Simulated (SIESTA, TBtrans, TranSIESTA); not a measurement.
## Transport through 2 layers of Al in Cu(111), on the host's in-plane sites (partly relaxed at zero bias, lead layers held)

Aim: how much does the transmission of 2 layers of Al in Cu(111), on the host's in-plane sites (partly relaxed at zero bias, lead layers held) hang on the level of theory, and what does each level cost? The current runs along the third cell vector; the first and last atoms are layers of the leads.

Method: PBE, numerical atomic orbitals (DZP), PseudoDojo norm-conserving files converted to PSML; periodic bulk run, in the first sound run; inputs show where later runs differ, in SIESTA 5.4.2, TranSIESTA 5.4.2 and TBtrans 5.4.2.

In doubt: a PseudoDojo file used here is known to give poor structures and forces, which bears on pressures, cells, forces and phonons.

## 1. Starting point

The cell holds 15 atoms: 13 Cu and 2 Al. Its edges and angles: a = 2.574 Å, b = 2.574 Å, c = 33.067 Å, α = 90.0°, β = 90.0°, γ = 60.0°. Regions: left electrode layer, 3 atoms (3 Cu); scattering region, 9 atoms (7 Cu and 2 Al); right electrode layer, 3 atoms (3 Cu). The structure's axis is c.

## 2. Relaxing the channel

The cell was put together by a script, and a conductance hangs on how the channel binds, so the channel relaxes first, in a cell of fixed length. The input lists the atoms that are held; the electrode layers are among them, since they must match the electrode run.

Contents of RELAX.fdf:

```
SystemLabel RELAX
NumberOfAtoms 15
NumberOfSpecies 2
%block ChemicalSpeciesLabel
  1 29 Cu
  2 13 Al
%endblock ChemicalSpeciesLabel
LatticeConstant 1.0 Ang
%block LatticeVectors
  2.573869 0.000000 0.000000
  1.286934 2.229036 0.000000
  0.000000 0.000000 33.066811
%endblock LatticeVectors
AtomicCoordinatesFormat Ang
%block AtomicCoordinatesAndAtomicSpecies
  0.000000 0.000000 1.050777 1
  1.286934 0.743012 3.152332 1
  2.573869 1.486024 5.253887 1
  0.000000 0.000000 7.355442 1
  1.286934 0.743012 9.456997 1
  2.573869 1.486024 11.558552 1
  0.000000 0.000000 14.045979 2
  1.286934 0.743012 16.919277 2
  2.573869 1.486024 19.406704 1
  0.000000 0.000000 21.508259 1
  1.286934 0.743012 23.609814 1
  2.573869 1.486024 25.711369 1
  0.000000 0.000000 27.812924 1
  1.286934 0.743012 29.914479 1
  2.573869 1.486024 32.016034 1
%endblock AtomicCoordinatesAndAtomicSpecies
XC.Functional GGA
XC.Authors PBE
PAO.BasisSize DZP
PAO.EnergyShift 0.01 Ry
PAO.SplitNorm 0.15
Mesh.Cutoff 250 Ry
ElectronicTemperature 800 K
Spin non-polarized
MaxSCFIterations 70
SCF.MustConverge true
SCF.DM.Tolerance 0.001
SCF.H.Tolerance 0.01 eV
SCF.Mixer.Method Pulay
SCF.Mixer.Weight 0.05
SCF.Mixer.History 10
WriteMullikenPop 1
%block kgrid.MonkhorstPack
  6 0 0 0.0
  0 6 0 0.0
  0 0 2 0.0
%endblock kgrid.MonkhorstPack
Diag.ParallelOverK true
MD.TypeOfRun Broyden
MD.Steps 16
MD.MaxForceTol 0.08 eV/Ang
MD.MaxDispl 0.15 Ang
Geometry.Must.Converge false
WriteForces true
WriteMDXmol true
%block Geometry.Constraints
  atom [1 -- 3]
  atom [13 -- 15]
%endblock Geometry.Constraints
```

On the command line:

```bash
$ OMP_NUM_THREADS=1 mpirun -n 4 siesta RELAX.fdf > relax.out
```

The log of the run:

```text
[set-up: chosen lines alone; mixer, timer, moment and ruler lines and repeats of a warning are left out throughout]
                           *  WELCOME TO SIESTA  *
reinit: Reading from file RELAX.fdf
reinit: System Label: RELAX
Semicore shell(s) with  8 electrons included in the valence for Cu
%block PAO.Basis                 # Define Basis set
# WARNING: This information might be incomplete!
Cu                    5                    # Species label, number of l-shells
 n=3   0   1                         # n, l, Nzeta
   2.152
   1.000
 n=4   0   2                         # n, l, Nzeta
   6.292      4.520
   1.000      1.000
 n=3   1   1                         # n, l, Nzeta
   2.384
   1.000
 n=4   1   1                         # n, l, Nzeta
   6.292
   1.000
 n=3   2   2                         # n, l, Nzeta
   4.057      2.474
   1.000      1.000
Al                    2                    # Species label, number of l-shells
 n=3   0   2                         # n, l, Nzeta
   6.130      4.449
[... further lines left out ...]
   scf:   66   -67064.859420   -67029.194519   -67029.268516  0.069288 -1.635023127.352691
   scf:   67   -67176.910932   -67117.260542   -67117.362837  0.299885 -1.476825 65.141023
   scf:   68   -67145.166890   -67154.631445   -67154.696173  0.301624 -1.562717 29.541537
   scf:   69   -67102.348430   -67142.158805   -67142.261869  0.078529 -1.446691 66.095304
   scf:   70   -66362.013065   -66917.929775   -66918.047509  0.397658 -0.578109215.064047
SCF_NOT_CONV: SCF did not converge in maximum number of steps (required).
[...]
Stopping Program from Node:    3
```

Wall time 4.5 min (4 MPI ranks of Arm Neoverse V1, shared host); peak memory 0.89 GiB.

The run stopped without converging, so none of its numbers is a property of the system.

One of the self-consistent cycles on the way hit its cap; the geometry one move past that of the least force is carried on.

## 3. One principal layer of the lead

This step: PBE, numerical atomic orbitals (DZP), PseudoDojo norm-conserving files converted to PSML; periodic bulk run (SIESTA 5.4.2).

System of this step: principal layer of the lead. The structure is cubic, space group Fm-3m (No. 225). The conventional cell has a = 3.640 Å, b = 3.640 Å, c = 3.640 Å, α = 90.00°, β = 90.00°, γ = 90.00°. Cu has 12 Cu at 2.57 Å nearest.

The half-infinite leads enter through self-energies, which come from the Hamiltonian of one bulk principal layer. This run also gives the lead's Fermi level, to which the junction is matched.

Contents of ELEC.fdf:

```
SystemLabel ELEC
NumberOfAtoms 3
NumberOfSpecies 2
%block ChemicalSpeciesLabel
  1 29 Cu
  2 13 Al
%endblock ChemicalSpeciesLabel
LatticeConstant 1.0 Ang
%block LatticeVectors
  2.573869 0.000000 0.000000
  1.286934 2.229036 0.000000
  0.000000 0.000000 6.304665
%endblock LatticeVectors
AtomicCoordinatesFormat Ang
%block AtomicCoordinatesAndAtomicSpecies
  0.000000 0.000000 1.050777 1
  1.286934 0.743012 3.152332 1
  2.573869 1.486024 5.253887 1
%endblock AtomicCoordinatesAndAtomicSpecies
XC.Functional GGA
XC.Authors PBE
PAO.BasisSize DZP
PAO.EnergyShift 0.01 Ry
PAO.SplitNorm 0.15
Mesh.Cutoff 300 Ry
ElectronicTemperature 300 K
Spin non-polarized
MaxSCFIterations 200
SCF.MustConverge true
SCF.DM.Tolerance 0.0001
SCF.H.Tolerance 0.001 eV
SCF.Mixer.Method Pulay
SCF.Mixer.Weight 0.05
SCF.Mixer.History 10
WriteMullikenPop 1
%block kgrid.MonkhorstPack
  10 0 0 0.0
  0 10 0 0.0
  0 0 16 0.0
%endblock kgrid.MonkhorstPack
Diag.ParallelOverK true
TS.HS.Save true
TS.DE.Save true
```

On the command line:

```bash
$ OMP_NUM_THREADS=1 mpirun -n 4 siesta ELEC.fdf > dzp.lead.out
```

The log of the run:

```text
[set-up: chosen lines alone; mixer, timer, moment and ruler lines and repeats of a warning are left out throughout]
                           *  WELCOME TO SIESTA  *
reinit: Reading from file ELEC.fdf
reinit: System Label: ELEC
Semicore shell(s) with  8 electrons included in the valence for Cu
%block PAO.Basis                 # Define Basis set
# WARNING: This information might be incomplete!
Cu                    5                    # Species label, number of l-shells
 n=3   0   1                         # n, l, Nzeta
   2.152
   1.000
 n=4   0   2                         # n, l, Nzeta
   6.292      4.520
   1.000      1.000
 n=3   1   1                         # n, l, Nzeta
   2.384
   1.000
 n=4   1   1                         # n, l, Nzeta
   6.292
   1.000
 n=3   2   2                         # n, l, Nzeta
   4.057      2.474
   1.000      1.000
Al                    2                    # Species label, number of l-shells
 n=3   0   2                         # n, l, Nzeta
   6.130      4.449
   1.000      1.000
 n=3   1   2 P   1                   # n, l, Nzeta, Polarization, NzetaPol
   7.969      5.883
   1.000      1.000
%endblock PAO.Basis
siesta: System type = bulk
initatomlists: Number of atoms, orbitals, and projectors:      3    57    54
redata: Spin configuration                          = none
redata: Mesh Cutoff                                 =   300.0000 Ry
redata: Max. number of SCF Iter                     =      200
Total number of electrons:    57.000000
siesta: k-grid: Number of k-points = 860
Attempting to read DM from file... Failed...
InitMesh: MESH = 24 x 24 x 72 = 41472
InitMesh: Mesh cutoff (required, used) =   300.000   320.398 Ry
[...]
iscf     Eharris(eV)        E_KS(eV)     FreeEng(eV)     dDmax    Ef(eV) dHmax(eV)
   scf:    1   -15344.131937   -15433.377579   -15433.385290  1.852031  3.752233 26.736284
   scf:    2   -15457.492676   -15445.823510   -15445.830769  0.358534  2.918923 22.424273
   scf:    3   -15483.107431   -15474.978180   -15474.980257  1.241837 -0.849146  0.224823
   scf:    4   -15474.995008   -15474.990156   -15474.992374  0.023111 -0.817094  0.262112
   scf:    5   -15474.980132   -15474.987189   -15474.989606  0.070566 -0.986134  0.273293
   scf:    6   -15474.995264   -15474.992288   -15474.994626  0.016340 -0.992355  0.074581
   scf:    7   -15474.987157   -15474.990872   -15474.993134  0.008142 -1.040005  0.177979
   scf:    8   -15474.993247   -15474.992580   -15474.994893  0.005737 -1.014231  0.011071
mix: Pulay -- inversion failed, > SVD [rank/size] 4 / 7
   scf:    9   -15474.992582   -15474.992583   -15474.994900  0.000868 -1.014512  0.002954
   scf:   10   -15474.992583   -15474.992583   -15474.994900  0.000024 -1.014362  0.002208
   scf:   11   -15474.992583   -15474.992583   -15474.994900  0.000024 -1.014256  0.002043
   scf:   12   -15474.992583   -15474.992583   -15474.994900  0.000310 -1.012719  0.000623
   scf:   13   -15474.992583   -15474.992584   -15474.994899  0.000277 -1.013174  0.003967
   scf:   14   -15474.992583   -15474.992583   -15474.994900  0.000167 -1.012782  0.000613
   scf:   15   -15474.992583   -15474.992583   -15474.994900  0.000033 -1.012716  0.000002
SCF Convergence by DM+H criterion
max |DM_out - DM_in|         :     0.0000325303
max |H_out - H_in|      (eV) :     0.0000022301
SCF cycle converged after 15 iterations
[...]
siesta: E_KS(eV) =           -15474.9926
[...]
Max    0.000018    constrained
[...]
siesta: Final energy (eV):
siesta:  Band Struct. =   -2094.296910
siesta:       Kinetic =    7095.382599
siesta:       Hartree =    4651.602925
siesta:         Edftu =       0.000000
siesta:       Eso     =       0.000000
siesta:    Ext. field =       0.000000
siesta:         Exch. =   -1806.920002
siesta:         Corr. =     -95.827488
siesta:     Bulk bias =       0.000000
siesta:   Exch.-corr. =   -1902.747491
siesta:  Ion-electron =  -16525.326271
siesta:       Ion-ion =   -8793.904346
siesta:       Ekinion =       0.000000
siesta: D3 dispersion =       0.000000
siesta:         Total =  -15474.992583
siesta:         Fermi =      -1.012716
[...]
WARNING: BASIS_ENTHALPY and BASIS_HARRIS_ENTHALPY files are deprecated. They will be removed in future releases.
[...]
Mulliken Atomic Populations:
Atom #   charge [q] valence [e]  Species
     1    -0.000000   19.000000  Cu
     2     0.000000   19.000000  Cu
     3    -0.000000   19.000000  Cu
--------------------
 Total     0.000000
[...]
Job completed
Job completed
```

Run time: 14 s. Hardware: 4 MPI ranks; peak memory 0.65 GiB.

This step gave:

- free energy: -15474.9949 eV
- Fermi energy: -1.013 eV
- orbitals: 57
- largest coupling past the next principal layer: 0 eV

SIESTA lists orbital radii in bohr. The longest on the lead's atoms, 6.29 bohr, is 3.33 Å, so two such orbitals overlap up to 6.66 Å; the nearest atoms of layers two apart are 8.54 Å apart. The projectors of the pseudopotentials let the Hamiltonian reach a little farther than the overlap.

A principal layer may touch only the next one. The stored Hamiltonian has no element past the next layer.

[end of part 1 of 4]

[Logs are printed without paths, hosts, clocks, repeated set-up lines and the standing remarks that a program may print on its own settings, such as how far it seeks lower states.]

[Hosts, paths, dates, database ids (printed as entryN), source tags and the programs' standing remarks are cut or masked in the printed files.]

[The hand estimate by Mott's formula is printed only where it lies within 25 % of the full integral.]
